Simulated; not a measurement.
# LiY (built on the sites of a database entry of LiIn): phonon inputs changed, part 2 of 2

Which inputs matter for the phonons of LiY (built on the sites of a database entry of LiIn), and which break the run?

DFT PBEsol, scalar-relativistic, plane waves, PAW.

So far, highest frequency on the path or at a solved wavevector (cm⁻¹): step 3 (phonons on a q mesh) 302.

The structure was built from a prototype and need not be the compound's stable phase.

## 4. Test: a supercell key

The change under test: a supercell key. Against the base run the input also has no q mesh and a cap on SCF iterations.

The input, input.yaml:

```yaml
crystal:
  lattice:
    - [0.0, 3.6938399398, 3.6938399398]
    - [3.6938399398, 0.0, 3.6938399398]
    - [3.6938399398, 3.6938399398, 0.0]
  atoms:
    - { symbol: Li, position: [0.5, 0.5, 0.5] }
    - { symbol: Li, position: [0.75, 0.75, 0.75] }
    - { symbol: "Y", position: [0.0, 0.0, 0.0] }
    - { symbol: "Y", position: [0.25, 0.25, 0.25] }
kpoints:
  mp_grid: { grid: [12, 12, 12] }
hamiltonian:
  xc: pbesol
scf:
  occupations: { method: methfessel_paxton, width: 0.2 }
  max_iter: 50
output:
  eigenvalues: true
phonons:
  method: dfpt
  supercell: [2, 2, 2]
```

Launch:

```sh
> dft run input.yaml --threads 4 --pin off --max-ram 14336MiB --backend cpu --events-out ev --progress --plain --runs-dir out
```

Numbers of over 12 decimals in the logs are rounded to 6 here.

The log of the run:

```text
Error: invalid value for `phonons.supercell`: set with method: dfpt — a finite-displacement knob: the key is read under method: fd alone, which displaces atoms in that supercell; dfpt displaces nothing. How far the force constants reach is set under fd by supercell's repeats or qmesh's divisions, and under dfpt by the divisions of qmesh, the mesh of wave vectors that it solves, the costly one; without qmesh dfpt forms no density of states and no thermodynamic sums. Remove supercell
```

The job ended after 0.03 s (4 threads of Arm Neoverse V1, shared host; peak memory 0.031 GiB).

The program refused the input before any cycle.

The program's message: “Error: invalid value for `phonons.supercell`: set with method: dfpt — a finite-displacement knob: the key is read under method: fd alone, which displaces atoms in that supercell; dfpt displaces nothin …”

The fault put into the input: a supercell asked of linear response.

## 5. Test: first element's mass doubled

The change under test: first element's mass doubled. Force constants stay, and frequencies scale with the masses. Against the base run the input also has a 2×2×2 q mesh.

input.yaml, the sections that differ from step 4:

```yaml
scf:
  occupations: { method: methfessel_paxton, width: 0.2 }
phonons:
  method: dfpt
  qmesh: [2, 2, 2]
  temperatures: { t_max: 1000, t_step: 50 }
  qpath:
    path:
      - [[0.0, 0.0, 0.0], [0.5, 0.0, 0.5], [0.625, 0.25, 0.625]]
      - [[0.375, 0.375, 0.75], [0.0, 0.0, 0.0], [0.5, 0.5, 0.5], [0.5, 0.25, 0.75], [0.5, 0.0, 0.5]]
    npoints: 10
  masses: [{ species: Li, mass: 13.88 }]
# crystal, kpoints, hamiltonian, output: as in step 4
```

The log of the run:

```text
[...]
Crystal: 4 atoms, lattice volume = 100.801 Å³
Basis set: ecut = 420 eV, 1989 PW (Γ), exchange–correlation on 72×72×72 points (8 copies of the dense FFT grid, shifted against one another)
Bands: 18, of which v1, the nominal top of the filled ones, is band 14 counted from 1 (13 counted from 0)
Symmetry: 48 space group operations
k-points: 72 of 1728
[...]
SCF iter   1: F=—  HF=-7994.904172 eV  |F-HF|=—  |Δ(HF+E_count)|=         —  Δρ=2.51e-3  dr2=6.39e-3  ethr=1.77e-3  ⟨swp⟩=5.0  Hψ=12291  notcnv=0
[...]
SCF iter   9: F=-7994.901054 eV  HF=-7994.901054 eV  |F-HF|=1.82e-12  |Δ(HF+E_count)|=  7.28e-12  S|Δr|=    0.00e0  Δρ=2.33e-8  dr2=2.83e-13  ethr=1.00e-12  ⟨swp⟩=7.0  Hψ=5634  notcnv=0
SCF 1 converged in 9 iterations: F = -7994.901054 eV  dr2 = 2.83e-13
[...]
SCF iter   3: F=-7994.901054 eV  HF=-7994.901054 eV  |F-HF|=4.55e-12  |Δ(HF+E_count)|=  9.09e-13  S|Δr|=    0.00e0  Δρ=6.25e-8  dr2=4.22e-12  ethr=1.00e-12  ⟨swp⟩=1.0  Hψ=2880  notcnv=0
SCF 2 converged in 3 iterations: F = -7994.901054 eV  dr2 = 4.22e-12
[...]
SCF converged after 9 iterations
[...]
Free energy (F): -7994.901054 eV
[...]
Internal energy: -7994.903718 eV  (E = F + TS)
E sigma→0 (E₀):  -7994.901720 eV
Entropy (-TS):   0.002664 eV (0.666 meV/atom)
Fermi energy:    6.448230 eV
[...]
--- Band table (eV; the first three rows and the last of 72) ---
  k-point 0: bands = [... 10 lower, 2.2126, 6.3890, 6.3890, 6.4782, 6.4782, 6.4782, 7.4200, 7.4200, ... 4 higher]
  k-point 1: bands = [... 10 lower, 2.2773, 6.1920, 6.1920, 6.4703, 6.7195, 6.7195, 7.2618, 7.4122, ... 4 higher]
  k-point 2: bands = [... 10 lower, 2.4668, 6.0139, 6.0139, 6.3962, 6.9325, 6.9887, 6.9887, 7.4292, ... 4 higher]
  k-point 71: bands = [... 10 lower, 4.9850, 4.9850, 5.3003, 5.3003, 6.8723, 6.8723, 7.4721, 7.4721, ... 4 higher]
[...]
ASR residual: 3.051e-5 → 0.000e0 eV/Å²; symmetrization residual: 4.317e-6 eV/Å²
  ASR residual per site (eV/Å²): 2.58e-6 2.58e-6 3.05e-5 3.05e-5
[...]
--- Phonons (arbitrary-q DFPT): 3 irreducible q on the 2×2×2 mesh ---
[...]
interpolated dispersion: 62 rows × 12 modes
[...]
```

The job ended after 2.2 min (4 threads; peak memory 2.3 GiB).

Numbers from this step:

```
sum-rule residual before enforcement                    : 3.05e-5 eV/Å²
lowest frequency on the path                            : -59.77 cm⁻¹
highest frequency on the path or at a solved wavevector : 218.1 cm⁻¹
highest optical mode at the zone centre (no LO-TO term) : 218.1 cm⁻¹
lowest optical zone-centre mode                         : 102.8 cm⁻¹
lowest mode on the q mesh (acoustic modes at Γ apart)   : -59.77 cm⁻¹
```

Frequencies (cm⁻¹) solved at each irreducible wavevector; negative means imaginary. Frequencies by wavevector, by row:

```
q in reciprocal lattice units  star  mode 1  mode 2  mode 3  mode 4  mode 10  mode 11  mode 12
                        0 0 0     1       0       0       0   102.8    218.1    218.1    218.1
                     0 0 -0.5     4     6.3    27.8    27.8    99.2    205.1      210      210
                  0 -0.5 -0.5     3   -59.8   -59.8    72.7    72.7    197.3    204.6    204.6
```

With first element's mass doubled the lowest optical mode at Γ goes from 105.1 to 102.8 cm⁻¹ and the highest from 301.7 to 218.1 cm⁻¹.

## 6. Summary of results

| Quantity | Value |
| --- | --- |
| highest optical mode at the zone centre (no LO-TO term), base | 302 cm⁻¹ |
| lowest optical zone-centre mode, base | 105 cm⁻¹ |
| highest optical mode at the zone centre (no LO-TO term), first element's mass doubled | 218 cm⁻¹ |
| lowest optical zone-centre mode, first element's mass doubled | 103 cm⁻¹ |

**Reading.** With a supercell key the run was refused at the start: a supercell asked of linear response. With first element's mass doubled the lowest optical mode at Γ goes from 105.1 to 102.8 cm⁻¹ and the highest from 301.7 to 218.1 cm⁻¹. The base run itself has imaginary modes: it ran to its end, but the structure is not a minimum. With no gap, or one that is small against the smearing, the frequencies hang on the k mesh and the smearing, most of all near Kohn anomalies. The starting cell was built on a prototype and not taken from a measurement, so the phase need not exist. These are harmonic frequencies at zero temperature: anharmonic shifts, linewidths and thermal expansion are left out.

[Logs are printed without paths, hosts, clocks, repeated set-up lines and the standing remarks that a program may print on its own settings, such as how far it seeks lower states.]

[Hosts, paths, dates, database ids (printed as entryN), source tags and the programs' standing remarks are cut or masked in the printed files.]
